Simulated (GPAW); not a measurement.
# W2COS MXene monolayer: dipole along the normal against field, fitted and tested on a withheld row

System: W2COS MXene monolayer, 1 S, 2 W, 1 C and 1 O in the cell. Cell as run: a = 3.172, b = 3.172, c = 20.958 Å, angles 90.0, 90.0, 120.0°, 5 atoms. From the study “W2COS MXene monolayer in an electric field”.

Method: GPAW, PAW setups; layer in a repeated cell with vacuum, relaxation of atoms and in-plane cell; induced dipole against applied field (GPAW 26.7.0). Settings shared by all rows: cutoff 500 eV. The relaxation of atoms and cell ran in a fully periodic cell without the dipole layer, so the atoms of this polar layer felt a small spurious field. The layer's cell and atoms come from the relaxation; spin-orbit coupling and temperature are left out.

Results; the value marked ? is withheld:

```csv
field (V/Å),dipole along the normal (e·Å)
-0.2,-0.1018
-0.1,-0.0708
-0.05,-0.0553
0,-0.0395
0.05,-0.0243
0.1,-0.0088
0.2,0.0223
0.3,?
```

Fit the rows given and predict the dipole along the normal at field = 0.3 V/Å.

**Law.** In a weak field the induced dipole is proportional to the field, so the points should lie on a straight line whose intercept is the permanent dipole. In symbols, p = c0 + c1 F, with dipole along the normal in e·Å.

**Fit.** Least squares on 7 rows: the means are -3.9651e-18 for F and -0.0397429 for the value; the sums about the means are Sxx = 0.105 and Sxy = 0.03257. So c1 = Sxy/Sxx = 0.31019 and c0 = -0.0397429 − c1 × (-3.9651e-18) = -0.039743.

```csv
field (V/Å),computed,fit,computed − fit
-0.2,-0.1018,-0.10178,-0.00002
-0.1,-0.0708,-0.07076,-0.00004
-0.05,-0.0553,-0.05525,-0.00005
0,-0.0395,-0.03974,0.00024
0.05,-0.0243,-0.02423,-0.00007
0.1,-0.0088,-0.00872,-0.00008
0.2,0.0223,0.02230,0.00000
```

The slope, 0.31 e Å²/V, is the response of the cell; times 14.40 eV Å it is a polarisability volume α of 4.47 Å³. Over the cell's area of 8.711 Å², 4πα/A = 6.44 Å, which in a slab model is d (1 − 1/ε).

**Prediction.** At field = 0.3 V/Å the law predicts 0.05331 e·Å. The computed value is 0.0533 e·Å, within one unit of its last digit of the prediction. The row lies beyond the fitted rows, so this is an extrapolation. The miss is of the size of the rounding of the printed values.

Wall times in the study that this comes from, which may hold more runs than are used here (GPAW, whole script, PBE, W2CSO, 5 atoms, k-mesh 12×12, cutoff 500 eV): 8 runs, 1.7 to 6.6 min each, on 1 thread of Arm Neoverse V1, shared host.

[Logs are printed without paths, hosts, clocks, repeated set-up lines and the standing remarks that a program may print on its own settings, such as how far it seeks lower states.]

[Hosts, paths, dates, database ids (printed as entryN), source tags and the programs' standing remarks are cut or masked in the printed files.]
